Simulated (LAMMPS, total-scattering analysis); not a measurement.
# Bridging oxygens and Qⁿ classes in the glass 95 SiO₂ – 3 K₂O – 2 TiO₂, counted from the composition

I want to know how far a little potash and titania opens up the network of silica glass. The number of bridges between tetrahedra bears on how stiffly the melt flows and how well the glass resists water. A melt-quench simulation gives a structure, and a bond count from the composition should tell me whether that structure makes sense.

| quantity | symbol | value | unit | origin |
| --- | --- | --- | --- | --- |
| atoms of Si in the cell | $N_{Si}$ | 190 | – | from the composition of the simulated cell |
| atoms of O in the cell | $N_{O}$ | 394 | – | from the composition of the simulated cell |
| share of free oxygens | $f_0$ | 0 | % | computed [1] |
| share of oxygens with three formers | $f_3$ | 0.30 | % | computed [1] |

[1] Computed: LAMMPS, classical molecular dynamics, Morse and Coulomb pair potential with partial charges (Pedone and co-workers, 2006).

## Counting the bonds

I take each silicon as bonded to four oxygens, the rule in silicate glasses at ordinary pressure. With $T$ silicons there are $4T$ silicon–oxygen bonds. I count titanium as a modifier, like potassium, so an oxygen between silicon and titanium is non-bridging here. This is the most doubtful choice in the estimate.

If every oxygen binds either one silicon or two, then

$$N_{BO}+N_{NBO}=N_O,\qquad 2N_{BO}+N_{NBO}=4T .$$

Twice the first equation less the second gives

$$N_{NBO}=2N_O-4T .$$

With $T=N_{Si}=190$,

$$N_{NBO}=2\times394-4\times190=28 .$$

The other $394-28=366$ oxygens can bridge two tetrahedra. The non-bridging share is

$$f_{NBO}=100\times\frac{28}{394}=7.11\ \% .$$

Each non-bridging oxygen takes one bridge from one tetrahedron:

$$\bar n=\frac{2N_{BO}}{T}=4-\frac{N_{NBO}}{T},\qquad \frac{N_{NBO}}{T}=\frac{28}{190}=0.147,$$

$$\bar n=4-0.147=3.85 .$$

## Spreading the bridges over the tetrahedra

The mean does not fix the classes, so I try two rules. In the first, each corner bridges with probability $p$, independently of the others:

$$Q^n=\binom4n p^n(1-p)^{4-n}.$$

Its mean is

$$\sum_{n=0}^{4} n\binom4n p^n(1-p)^{4-n}=4p\sum_{m=0}^{3}\binom3m p^m(1-p)^{3-m}=4p .$$

Hence

$$p=\frac{\bar n}{4}=\frac{3.85}{4}=0.963,\qquad Q^4_{rand}=100\times0.963^4=86.0\ \% .$$

In the second rule the non-bridging oxygens avoid sharing a tetrahedron, and only $Q^3$ and $Q^4$ occur. Writing their shares as fractions, $Q^3+Q^4=1$ and $3Q^3+4Q^4=\bar n$, so

$$Q^4_{bin}=100\,(\bar n-3)=100\,(3.85-3)=85.0\ \% .$$

To see why the rules lie so close, I set $q=1-p$. The random rule gives $Q^4=1-4q+6q^2-\dots$, while avoidance gives $1-4q$. The gap, $6q^2$, is also the leading term of the random $Q^2$ share: at fixed mean, each $Q^2$ tetrahedron requires one extra $Q^4$. Here it is about 0.8 percentage points, or one to two tetrahedra in the cell. The printed gap is slightly wider because $\bar n$ and $p$ were rounded.

## Is the network rigid?

An atom with $r$ bonds has $r/2$ stretching constraints, since each bond is shared. Two bonds fix one angle and each further bond adds two, so for $r\ge2$

$$n_c=\frac r2+(2r-3).$$

This gives 7 for silicon and 2 for a bridging oxygen. A non-bridging oxygen has no angle between network bonds, so only its ½ remains. Per network atom,

$$n_c=\frac{7\times190+2\times366+28/2}{190+394}=3.55 .$$

This exceeds the threshold of three, the number of degrees of freedom per atom. The excess depends on a stiff Si–O–Si angle, however, and in silica that angle is soft and varies widely. Dropping it removes about 0.6 and leaves roughly 2.9, close to the threshold. The constraints from the modifier ions are left out, and those of titanium would add some stiffness. I therefore read the network as highly connected but only marginally rigid.

## Against the simulated glass

The simulation is classical molecular dynamics in LAMMPS: a melt is quenched with a fitted Morse and Coulomb pair potential with partial charges. Silicon–oxygen bonds are counted out to the first minimum of their pair function, and titanium is again treated as a modifier.

Oxygens by number of formers bound, simulated glass (computed: LAMMPS, classical molecular dynamics, Morse and Coulomb pair potential with partial charges (Pedone and co-workers, 2006)):

| formers bound | share (%) |
| --- | --- |
| 0 | 0 |
| 1 | 7.00 |
| 2 | 92.8 |
| 3 or more | 0.300 |

The table's last row amounts to about one oxygen in the cell with three silicons. For a total of $B$ bonds, the two sums become

$$N_0+N_1+N_2+N_3=N_O,\qquad N_1+2N_2+3N_3=B,$$

and therefore

$$N_1+2N_0-N_3=2N_O-B .$$

Keeping $B=4T$ and taking $f_0$ and $f_3$ from the simulation,

$$f_1'=7.11-2\times0+0.30=7.41\ \% .$$

Qⁿ classes over all tetrahedra, simulated glass (computed: LAMMPS, classical molecular dynamics, Morse and Coulomb pair potential with partial charges (Pedone and co-workers, 2006)):

| n | share (%) |
| --- | --- |
| 0 | 0 |
| 1 | 0 |
| 2 | 0.500 |
| 3 | 13.5 |
| 4 | 85.9 |

| quantity | estimate | reference | unit | estimate less reference |
| --- | --- | --- | --- | --- |
| share of non-bridging oxygens | 7.11 | 7.00 (a) | % | +0.11 |
| the same with free oxygens and triclusters counted | 7.41 | 7.00 (a) | % | +0.41 |
| mean number of bridges | 3.85 | 3.85 (a) | – | 0 |
| share of Q4, random model | 86.0 | 85.9 (a) | % | +0.10 |
| share of Q4, two-class model | 85.0 | 85.9 (a) | % | −0.90 |

(a) Full calculation, as in [1].

The plain count agrees with the simulated non-bridging share to less than half an oxygen atom in the cell. Part of that closeness is cancellation. Allowing for triclusters moves the estimate away from the reference, by 0.41 percentage points. The last equation is an identity, so this remainder shows that $B$ exceeds $4T$ by one or two bonds: some silicon has a fifth neighbour inside the cutoff. Triclusters raise the non-bridging count and the extra bonds lower it.

The mean number of bridges agrees, and so does the random $Q^4$ share. The simulated $Q^2$ share amounts to about one tetrahedron, which strict avoidance forbids and the random rule allows, but one tetrahedron is too few to decide between the rules. The non-bridging share and the mean number of bridges follow from the bond balance once silicon has four oxygens, so their agreement tests that assumption and the rarity of free oxygens and triclusters. Both hold well here. The additions open the silicon network only slightly: about 7 % of the oxygens are non-bridging, and a tetrahedron keeps on average 3.85 of its four bridges.

The comparison does not test the role given to titanium, because both sides use the same convention. Each titanium recounted as a four-coordinated former would remove four non-bridging oxygens. The cell has four titaniums, so 16 of the 28 would become bridging and only about 3 % of the oxygens would remain non-bridging. Titanium binds oxygen strongly and acts in part as a former, so the real network is probably better connected than the silicon count suggests.

## Where the count holds

The two-kind count needs four-coordinated formers and $2T\le N_O\le4T$. Below that range, triclusters or formers with fewer than four oxygens must appear; above it, free oxygens or formers with more than four oxygens must. Strong compression drives silicon towards five and six neighbours, and in a hot melt bonds break and re-form, so the general balance with the actual $B$ takes over.

The random rule also needs the same $p$ throughout the glass. If the modifiers gather in regions, the bond count survives but the classes must be averaged over regions with different $p$. The two-class formula used here holds for $3\le\bar n\le4$; with more modifier, the pair of classes next to $\bar n$ shifts down.

Measured cost of a run of the study that this comes from (LAMMPS, dynamics of 20875 steps in all, K6Ti2Si95O197, 600 atoms): 59 s on 1 thread of AMD EPYC 9R45 (Zen 5), shared host.
